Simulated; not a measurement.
## Simulated STM of Cu(100)-p(2x2)-Au, bridge site

What would an STM show on Cu(100)-p(2x2)-Au, bridge site at several biases?

Method: plane-wave DFT, PBE, built-in PAW, in the first sound run; inputs show where later runs differ.

This is a report of a sequence of runs, with most program output left out.

## Step 1: The starting structure

The cell holds 17 atoms: 16 Cu and 1 Au. Its edges and angles: a = 5.105 Å, b = 5.105 Å, c = 24.832 Å, α = 90.0°, β = 90.0°, γ = 90.0°. Vacuum lies along c.

## Step 2: Relaxing the slab

The structure is relaxed first, because levels and dipoles at a surface follow the positions of the outer atoms.

input.yaml reads:

```yaml
crystal:
  lattice:
    - [5.1053109602, 0.0, 0.0]
    - [0.0, 5.1053109602, 0.0]
    - [0.0, 0.0, 24.8317506077]
  atoms:
    - { symbol: Cu, position: [0.25, 0.25, 0.3423036955] }
    - { symbol: Cu, position: [0.25, 0.75, 0.3423036955] }
    - { symbol: Cu, position: [0.75, 0.25, 0.3423036955] }
    - { symbol: Cu, position: [0.75, 0.75, 0.3423036955] }
    - { symbol: Cu, position: [0.0, 0.0, 0.4149928921] }
    - { symbol: Cu, position: [0.0, 0.5, 0.4149928921] }
    - { symbol: Cu, position: [0.5, 0.0, 0.4149928921] }
    - { symbol: Cu, position: [0.5, 0.5, 0.4149928921] }
    - { symbol: Cu, position: [0.25, 0.25, 0.4876820886] }
    - { symbol: Cu, position: [0.25, 0.75, 0.4876820886] }
    - { symbol: Cu, position: [0.75, 0.25, 0.4876820886] }
    - { symbol: Cu, position: [0.75, 0.75, 0.4876820886] }
    - { symbol: Cu, position: [0.0, 0.0, 0.5603712851] }
    - { symbol: Cu, position: [0.0, 0.5, 0.5603712851] }
    - { symbol: Cu, position: [0.5, 0.0, 0.5603712851] }
    - { symbol: Cu, position: [0.5, 0.5, 0.5603712851] }
    - { symbol: Au, position: [0.25, 0.0, 0.6576963045] }
kpoints:
  mp_grid: { grid: [6, 6, 1] }
hamiltonian:
  xc: pbe
scf:
  occupations: { method: fermi_dirac, width: 0.1 }
  convergence: { dr2_threshold: 1.0e-08 }
efield:
  axis: 3
  dipole_correction: true
  ramp_position: 0.97
  ramp_width: 0.06
relax:
  f_tol: 0.015
  max_steps: 90
  constraints: [{ sites: [0, 1, 2, 3, 4, 5, 6, 7] }]
output:
  write_potential: true
  write_density: true
  volumetric_format: npy
```

On the command line:

```console
> dft run input.yaml --threads 4 --pin off --max-ram 12288MiB --backend cpu --events-out ev --progress --plain --runs-dir out
```

The job ended after 4 min (4 threads of Intel Xeon Platinum 8488C (Sapphire Rapids), shared host; peak memory 3.2 GiB; 16 min of CPU time).

The steps of the relaxation:

```tsv
step	energy less that of the first step (eV)	largest force component (eV/Å)
1	0.0000	1.5261
2	-0.2549	0.6803
3	-0.2828	0.6181
4	-0.3039	0.1036
5	-0.3062	0.0169
6	-0.3063	0.0011
```

Forces are held to the 4 operations that the run works with; a distortion that breaks them can't arise in this run.

The atoms that moved most (Å):

```tsv
atom	dx	dy	dz	length
Au17	0.000	0.000	-0.328	0.328
Cu16	-0.010	0.000	0.070	0.070
Cu14	0.010	0.000	0.070	0.070
Cu12	0.000	-0.010	0.044	0.045
Cu11	0.000	0.010	0.044	0.045
Cu13	-0.031	0.000	-0.011	0.033
Cu15	0.031	0.000	-0.011	0.033
Cu9	0.000	0.013	0.022	0.025
```

Numbers from this step:

```
energy at zero smearing        : -119146.7905 eV
work function, upper face      : 4.623 eV
work function, lower face      : 4.515 eV
dipole along the normal        : -0.01565 e·Å
step between the vacuum levels : 0.1087 eV
```

The relaxation took 6 steps and lowered the energy by 0.31 eV; the largest force on the free atoms ends at 0.0011 eV/Å.

The work function of the upper face is 4.62 eV.

## Step 3: Images and spectra

This step: plane-wave DFT, PBE, built-in PAW; Tersoff-Hamann images.

In the Tersoff-Hamann model the current follows the density of the states between the Fermi level and the bias, at the tip's place. That density is a faint tail, so the mesh is dense, empty bands are added and converged tightly, and narrow windows give the spectrum.

input.yaml reads:

```yaml
crystal:
  lattice:
    - [5.1053109602, 0.0, 0.0]
    - [0.0, 5.1053109602, 0.0]
    - [0.0, 0.0, 24.8317506077]
  atoms:
    - { symbol: Cu, position: [0.25, 0.25, 0.3423036955] }
    - { symbol: Cu, position: [0.25, 0.75, 0.3423036955] }
    - { symbol: Cu, position: [0.75, 0.25, 0.3423036955] }
    - { symbol: Cu, position: [0.75, 0.75, 0.3423036955] }
    - { symbol: Cu, position: [0.0, 0.0, 0.4149928921] }
    - { symbol: Cu, position: [0.0, 0.5, 0.4149928921] }
    - { symbol: Cu, position: [0.5, 0.0, 0.4149928921] }
    - { symbol: Cu, position: [0.5, 0.5, 0.4149928921] }
    - { symbol: Cu, position: [0.25, 0.2526267638, 0.4885488145] }
    - { symbol: Cu, position: [0.25, 0.7473732362, 0.4885488145] }
    - { symbol: Cu, position: [0.75, 0.2519819761, 0.4894604661] }
    - { symbol: Cu, position: [0.75, 0.7480180239, 0.4894604661] }
    - { symbol: Cu, position: [-0.0061699967, 0.0, 0.5599290887] }
    - { symbol: Cu, position: [0.0018826385, 0.5, 0.5631756992] }
    - { symbol: Cu, position: [0.5061699967, 0.0, 0.5599290887] }
    - { symbol: Cu, position: [0.4981173615, 0.5, 0.5631756992] }
    - { symbol: Au, position: [0.25, 0.0, 0.6444921886] }
kpoints:
  mp_grid: { grid: [12, 12, 1] }
hamiltonian:
  xc: pbe
scf:
  occupations: { method: fermi_dirac, width: 0.05 }
  convergence: { dr2_threshold: 1.0e-09 }
  n_extra_bands: 33
efield:
  axis: 3
  dipole_correction: true
  ramp_position: 0.97
  ramp_width: 0.06
output:
  band_densities:
    - { e_range: [-0.05, 0] }
    - { e_range: [-0.4, 0] }
    - { e_range: [-1.2, 0] }
    - { e_range: [0, 0.05] }
    - { e_range: [0, 0.4] }
    - { e_range: [0, 1.2] }
    - { e_range: [-2.0, -1.8] }
    - { e_range: [-1.8, -1.6] }
    - { e_range: [-1.6, -1.4] }
    - { e_range: [-1.4, -1.2] }
    - { e_range: [-1.2, -1.0] }
    - { e_range: [-1.0, -0.8] }
    - { e_range: [-0.8, -0.6] }
    - { e_range: [-0.6, -0.4] }
    - { e_range: [-0.4, -0.2] }
    - { e_range: [-0.2, 0.0] }
    - { e_range: [0.0, 0.2] }
    - { e_range: [0.2, 0.4] }
    - { e_range: [0.4, 0.6] }
    - { e_range: [0.6, 0.8] }
    - { e_range: [0.8, 1.0] }
    - { e_range: [1.0, 1.2] }
    - { e_range: [1.2, 1.4] }
    - { e_range: [1.4, 1.6] }
    - { e_range: [1.6, 1.8] }
    - { e_range: [1.8, 2.0] }
  band_residual_tolerance: 0.0001
  dos: { projected: true, e_range: [-5, 4] }
  write_potential: true
  write_density: true
  volumetric_format: npy
```

Elapsed: 3.6 min, on 4 threads; peak memory 7.1 GiB; 14 min of CPU time.

Numbers from this step:

- energy at zero smearing: -119146.8178 eV
- work function, upper face: 4.625 eV
- work function, lower face: 4.509 eV
- dipole along the normal: -0.01672 e·Å
- decay constant at -0.05 V: 1.228 Å⁻¹
- decay constant at -0.4 V: 1.214 Å⁻¹
- decay constant at -1.2 V: 1.235 Å⁻¹
- decay constant at +0.05 V: 1.157 Å⁻¹
- decay constant at +0.4 V: 1.195 Å⁻¹
- decay constant at +1.2 V: 1.062 Å⁻¹
- step between the vacuum levels: 0.1161 eV

Tip height over the top atom over a1 and a2. Constant current at the density 1.000e-05 e/Å^3, sample bias +0.05 V.

Ten even steps from '0' (2.30 Å) to '9' (3.41 Å):
```
889999998876544567
788999988765544556
778899887765444456
677888877654333345
566777766543222234
445566554432111123
334444443321100112
223333332210000001
122333322110000001
223333332210000001
334444443321100112
445566554432111123
566777766543222234
677888877654333345
778899887765444456
788999988765544556
889999998876544567
889999998876544567
```
Columns: a1 from 0 to 0.944; rows upwards: a2 from 0 to 0.944.

Tip height over the top atom over a1 and a2. Constant current at the density 5.465e-05 e/Å^3, sample bias +0.4 V.

Ten even steps from '_' (1.80 Å) to '@' (3.48 Å):
```
%%@@@@@@@@@@@@@@@@%%##**++====++**##
%%%%@@@@@@@@@@@@%%%%##**++====++**##
##%%%%@@@@@@@@%%%%##**++========++**
####%%%%%%%%%%%%####**++==----==++**
**######%%%%######**++==--::::--==++
++******####******++==--::....::--==
==++++++****++++++==--::..____..::--
--======++++======--::..________..::
::--============--::::..________..::
--======++++======--::..________..::
==++++++****++++++==--::..____..::--
++******####******++==--::....::--==
**######%%%%######**++==--::::--==++
####%%%%%%%%%%%%####**++==----==++**
##%%%%@@@@@@@@%%%%##**++========++**
%%%%@@@@@@@@@@@@%%%%##**++====++**##
%%@@@@@@@@@@@@@@@@%%##**++====++**##
%%@@@@@@@@@@@@@@@@%%##**++++++++**##
```
Columns: a1 from 0 to 0.944; rows upwards: a2 from 0 to 0.944.

Tip height over the top atom over a1 and a2. Constant current at the density 1.376e-07 e/Å^3, sample bias -0.05 V.

Ten even steps from '0' (3.77 Å) to '9' (4.86 Å):
```
789999998765433456
789999998765433456
788999988765322356
678888887654322345
677888877653211235
566777766543211234
456666665432100123
455666655432000023
445566554431000013
455666655432000023
456666665432100123
566777766543211234
677888877653211235
678888887654322345
788999988765322356
789999998765433456
789999998765433456
889999998875433457
```
Columns: a1 from 0 to 0.944; rows upwards: a2 from 0 to 0.944.

Tip height over the top atom over a1 and a2. Constant current at the density 4.315e-05 e/Å^3, sample bias -0.4 V.

Values in Å, 12 rows by 16 columns, each cell a mean:
```
3.20 3.30 3.38 3.42 3.44 3.42 3.37 3.30 3.17 3.02 2.86 2.70 2.64 2.72 2.87 3.04
3.13 3.24 3.31 3.36 3.37 3.35 3.31 3.23 3.10 2.95 2.78 2.62 2.56 2.63 2.80 2.97
2.97 3.08 3.16 3.21 3.22 3.21 3.16 3.07 2.94 2.78 2.60 2.44 2.38 2.45 2.62 2.80
2.79 2.91 2.99 3.04 3.05 3.04 2.98 2.90 2.76 2.59 2.41 2.24 2.18 2.26 2.42 2.61
2.52 2.65 2.74 2.79 2.81 2.79 2.73 2.64 2.49 2.32 2.13 1.99 1.93 2.00 2.15 2.34
2.37 2.50 2.60 2.65 2.67 2.65 2.59 2.49 2.34 2.17 2.00 1.87 1.82 1.88 2.02 2.19
2.47 2.60 2.69 2.74 2.76 2.74 2.68 2.59 2.44 2.27 2.09 1.94 1.89 1.95 2.10 2.29
2.68 2.80 2.89 2.94 2.96 2.94 2.88 2.79 2.65 2.48 2.30 2.14 2.07 2.15 2.31 2.50
2.93 3.04 3.12 3.17 3.19 3.17 3.12 3.03 2.90 2.74 2.56 2.40 2.33 2.41 2.58 2.76
3.07 3.18 3.26 3.31 3.32 3.30 3.26 3.17 3.05 2.89 2.72 2.56 2.50 2.57 2.74 2.91
3.18 3.29 3.37 3.41 3.42 3.41 3.36 3.28 3.16 3.01 2.84 2.69 2.63 2.70 2.86 3.03
3.22 3.33 3.40 3.44 3.46 3.44 3.39 3.32 3.19 3.05 2.88 2.73 2.67 2.74 2.90 3.06
```
Columns: a1 from 0 to 0.944; rows upwards: a2 from 0 to 0.944.

Density over a1 and a2. Constant height 4.5 Å over the top atom, sample bias -0.05 V.

Ten even steps from '0' (0.30 × 1e-7 e/Å³) to '9' (3.59 × 1e-7 e/Å³):
```
568999986532100123
467899876432100123
456777765421100112
345666654321000012
234555543211000011
223444432210000001
122333322110000001
112222221100000000
112222221100000000
112222221100000000
122333322110000001
223444432210000001
234555543211000011
345666654321000012
456777765421100112
467899876432100123
568999986532100123
568999986532100123
```
Columns: a1 from 0 to 0.944; rows upwards: a2 from 0 to 0.944.

Table of local density of states 4 A over the top atom by energy, zero at the Fermi level; values in e/(Å³ eV):

```tsv
energy (eV)	mean over the cell	over Au (atom 17)	over Cu (atom 13)
-1.90	1.9e-6	3.4e-6	1.8e-6
-1.70	2.1e-6	5.3e-6	2.5e-6
-1.50	2.7e-6	7.0e-6	4.3e-6
-1.30	3.1e-6	7.5e-6	5.1e-6
-1.10	3.4e-6	8.0e-6	5.2e-6
-0.90	6.0e-6	1.5e-5	9.2e-6
-0.70	7.0e-6	1.8e-5	1.1e-5
-0.50	5.1e-6	1.4e-5	8.2e-6
-0.30	5.0e-6	1.4e-5	8.1e-6
-0.10	1.5e-5	3.7e-5	2.2e-5
-0.03	9.5e-6	2.7e-5	1.5e-5
0.03	2.0e-5	4.4e-5	3.0e-5
0.10	1.1e-5	2.8e-5	1.6e-5
0.30	1.5e-5	4.2e-5	2.5e-5
0.50	1.2e-5	2.8e-5	1.8e-5
0.70	2.5e-5	5.2e-5	3.5e-5
0.90	2.7e-5	5.7e-5	3.8e-5
1.10	5.9e-5	1.4e-4	8.7e-5
1.30	1.5e-5	3.6e-5	2.4e-5
1.50	4.9e-5	1.2e-4	7.6e-5
1.70	9.4e-6	2.2e-5	1.5e-5
1.90	6.0e-5	1.0e-4	7.7e-5
```

States from -1.2 to 0 eV. Planar mean of the window's density against height over the top atom:

```tsv
height over the top atom (Å)	planar mean of the window's density (e/Å³)
1.50	0.00292
1.75	0.00173
2.00	9.9e-4
2.25	5.6e-4
2.50	3.1e-4
2.75	1.7e-4
3.00	9.5e-5
3.25	5.2e-5
3.50	2.8e-5
3.75	1.5e-5
4.00	8.2e-6
4.25	4.4e-6
4.50	2.4e-6
4.75	1.3e-6
5.00	6.8e-7
5.25	3.7e-7
5.50	2.0e-7
5.75	1.1e-7
6.00	5.6e-8
6.25	3.0e-8
6.50	1.6e-8
6.75	8.6e-9
7.00	4.5e-9
```

Projected DOS per atom over height of the atomic layer and energy from the Fermi level. Layers: Cu4 Cu4 Cu4 Cu4 Au from below.

Ten even steps from '_' (0.03 states/eV) to '@' (6.60 states/eV), each cell a mean:
```
__________
__________
__________
__________
__________
__________
__________
__________
__________
__________
__________
__________
..____..__
%%++++%%--
##====**==
##====++==
==++++==@@
--====--++
::------**
..==--....
__::::....
__....____
```
Columns: height of the atomic layer (Å) from 8.5 to 16.0 (not evenly spaced); rows upwards: energy from the Fermi level (eV) from -4.97 to 3.92.

Band density in the ca plane at fractional y = 0.000, with atoms of Cu and Au within 0.2 Å of it.

Values in units of 1e-2 Å⁻³, 8 rows by 16 columns, each cell a mean:
```
0.0 0.1 0.1 0.8 0.1 0.0 0.5 0.5 0.1 0.0 0.0 0.0 0.0 0.0 0.0 0.0
0.0 0.1 0.1 0.1 0.1 0.0 0.1 0.1 0.1 0.0 0.0 0.0 0.0 0.0 0.0 0.0
0.0 0.1 0.1 0.1 0.1 0.0 0.1 0.1 0.1 0.0 0.0 0.0 0.0 0.0 0.0 0.0
0.1 0.1 0.1 1.5 0.1 0.0 0.7 1.0 0.1 0.1 0.0 0.0 0.0 0.0 0.0 0.0
0.1 0.1 0.1 0.8 0.1 0.0 0.2 0.5 0.1 0.2 0.1 0.0 0.0 0.0 0.0 0.0
0.1 0.1 0.1 0.1 0.0 0.0 0.0 0.0 0.2 0.4 0.2 0.0 0.0 0.0 0.0 0.0
0.1 0.1 0.1 0.1 0.0 0.0 0.0 0.1 0.2 0.3 0.1 0.0 0.0 0.0 0.0 0.0
0.1 0.1 0.1 1.5 0.1 0.0 0.4 1.0 0.1 0.1 0.1 0.0 0.0 0.0 0.0 0.0
```
Columns run along c (16.0 Å, from fractional 0.28 to 0.93 of the cell), rows up along a (5.1 Å). Atoms in or near the plane, at fractional coordinates: Cu at (0.41, 0.00), Cu at (0.41, 0.50), Cu at (0.56, 0.99), Cu at (0.56, 0.51), Au at (0.64, 0.25).

Band density in the ca plane at fractional y = 0.000, with atoms of Cu and Au within 0.2 Å of it.

Values in units of 1e-2 Å⁻³, 8 rows by 16 columns, each cell a mean:
```
0.3 0.5 0.6 5.0 0.8 0.5 3.9 4.9 0.3 0.3 0.1 0.0 0.0 0.0 0.0 0.0
0.3 0.6 0.5 0.6 0.5 0.5 0.8 0.7 0.3 0.1 0.0 0.0 0.0 0.0 0.0 0.0
0.3 0.5 0.5 0.8 0.5 0.5 1.0 0.9 0.3 0.1 0.1 0.0 0.0 0.0 0.0 0.0
0.3 0.5 0.7 9.7 0.9 0.5 5.6 8.8 0.3 0.4 0.2 0.0 0.0 0.0 0.0 0.0
0.4 0.6 0.6 5.0 0.7 0.5 1.9 4.3 0.5 1.0 0.7 0.1 0.0 0.0 0.0 0.0
0.5 0.8 0.5 0.6 0.6 0.6 0.4 0.3 1.3 2.7 1.1 0.1 0.0 0.0 0.0 0.0
0.5 0.8 0.5 0.7 0.6 0.5 0.4 0.5 1.1 2.0 1.0 0.1 0.0 0.0 0.0 0.0
0.4 0.6 0.7 9.8 0.8 0.5 4.0 8.4 0.4 0.8 0.5 0.1 0.0 0.0 0.0 0.0
```
Columns run along c (16.0 Å, from fractional 0.28 to 0.93 of the cell), rows up along a (5.1 Å). Atoms in or near the plane, at fractional coordinates: Cu at (0.41, 0.00), Cu at (0.41, 0.50), Cu at (0.56, 0.99), Cu at (0.56, 0.51), Au at (0.64, 0.25).

Band density in the ca plane at fractional y = 0.000, with atoms of Cu and Au within 0.2 Å of it.

Ten steps, logarithmic in the rise over the least value, from '0' (0.0 Å⁻³) to '9' (1.2 Å⁻³), each cell a mean:
```
01111112576211112478731111110000000000000000
01111111233211112345421000000000000000000000
01121111111111111222211000000000000000000000
01122111111111111221111000000000000000000000
01111111222111111233321000000000000000000000
01111112464211112467521100000000000000000000
01111112697311112489831111111000000000000000
01111112576211111268730112221100000000000000
01111111333111111134311232332100000000000000
01111111111111111111102345432100000000000000
01122111111111111111112355433110000000000000
01111111222111111122211343332100000000000000
01111112464211111146520122322100000000000000
01111112697311111379831111211000000000000000
```
Columns run along c (16.0 Å, from fractional 0.28 to 0.93 of the cell), rows up along a (5.1 Å). Atoms in or near the plane, at fractional coordinates: Cu at (0.41, 0.00), Cu at (0.41, 0.50), Cu at (0.56, 0.99), Cu at (0.56, 0.51), Au at (0.64, 0.25).

By hand: a state at energy E under a flat barrier decays with κ = 0.512 √(barrier in eV) Å⁻¹. For the window at +0.05 V the mean barrier is 4.63 − (+0.03) = 4.60 eV, so κ = 1.10 Å⁻¹ for states at the zone centre; the fit gives 1.16 Å⁻¹. It is larger, as for states with momentum along the surface, which decay faster.

Over the biases and setpoints the corrugation runs from 0.61 to 1.8 Å.

## Step 4: Another functional: hamiltonian.xc = "rpbe"

This step: plane-wave DFT, RPBE, built-in PAW; Tersoff-Hamann images, but for the change named below.

The geometry is kept and the functional is RPBE; other changes against the main runs: but for the change named below files.

input.yaml, the sections that differ from step 3:

```yaml
hamiltonian:
  xc: rpbe
output:
  band_densities: [{ e_range: [-0.4, 0] }, { e_range: [0, 0.4] }]
  write_potential: true
  write_density: true
  volumetric_format: npy
# crystal, kpoints, scf, efield: as in step 3
```

Run time: 3.5 min. Hardware: 4 threads; peak memory 7.1 GiB.

This step gave:

- energy at zero smearing: -119244.8645 eV
- work function, upper face: 4.473 eV
- work function, lower face: 4.332 eV
- dipole along the normal: -0.02027 e·Å
- decay constant at -0.4 V: 1.191 Å⁻¹
- decay constant at +0.4 V: 1.172 Å⁻¹
- step between the vacuum levels: 0.1407 eV

Tip height over the top atom over a1 and a2. Constant current at the density 4.965e-05 e/Å^3, sample bias -0.4 V.

Values in Å, 12 rows by 16 columns, each cell a mean:
```
3.20 3.31 3.38 3.43 3.44 3.42 3.38 3.30 3.17 3.03 2.86 2.71 2.65 2.72 2.88 3.04
3.13 3.24 3.32 3.36 3.37 3.36 3.31 3.23 3.10 2.95 2.78 2.62 2.56 2.64 2.80 2.97
2.97 3.09 3.17 3.21 3.23 3.21 3.16 3.08 2.94 2.78 2.60 2.44 2.38 2.45 2.62 2.80
2.79 2.91 2.99 3.04 3.06 3.04 2.99 2.90 2.76 2.59 2.40 2.24 2.17 2.25 2.42 2.61
2.52 2.65 2.74 2.79 2.81 2.79 2.73 2.64 2.49 2.31 2.13 1.97 1.91 1.98 2.14 2.33
2.37 2.51 2.60 2.66 2.67 2.65 2.59 2.50 2.34 2.17 1.99 1.85 1.80 1.86 2.01 2.19
2.47 2.60 2.69 2.75 2.76 2.74 2.68 2.59 2.44 2.26 2.08 1.93 1.87 1.94 2.09 2.28
2.68 2.81 2.89 2.94 2.96 2.94 2.89 2.80 2.65 2.48 2.29 2.13 2.06 2.14 2.31 2.50
2.93 3.05 3.13 3.17 3.19 3.17 3.12 3.04 2.90 2.74 2.56 2.39 2.33 2.41 2.58 2.76
3.08 3.19 3.27 3.31 3.32 3.31 3.26 3.18 3.05 2.90 2.72 2.56 2.50 2.58 2.74 2.91
3.19 3.29 3.37 3.41 3.43 3.41 3.36 3.29 3.16 3.01 2.84 2.69 2.63 2.70 2.86 3.03
3.22 3.33 3.40 3.45 3.46 3.44 3.40 3.32 3.20 3.05 2.88 2.73 2.67 2.74 2.90 3.07
```
Columns: a1 from 0 to 0.944; rows upwards: a2 from 0 to 0.944.

Tip height over the top atom over a1 and a2. Constant current at the density 6.303e-05 e/Å^3, sample bias +0.4 V.

Ten even steps from '0' (1.78 Å) to '9' (3.48 Å):
```
899999999876555567
889999998876544567
788999988766544566
778888887765433456
677788777654322345
566777766543211234
455666655432100123
344555544321000012
234444443221000012
344555544321000012
455666655432100123
566777766543211234
677788777654322345
778888887765433456
788999988766544566
889999998876544567
899999999876555567
899999999876555567
```
Columns: a1 from 0 to 0.944; rows upwards: a2 from 0 to 0.944.

The work function comes to 4.47 eV, -0.15 eV from the first level.

(Continued in part 2 of 2.)

[Logs are printed without paths, hosts, clocks, repeated set-up lines and the standing remarks that a program may print on its own settings, such as how far it seeks lower states.]

[Hosts, paths, dates, database ids (printed as entryN), source tags and the programs' standing remarks are cut or masked in the printed files.]
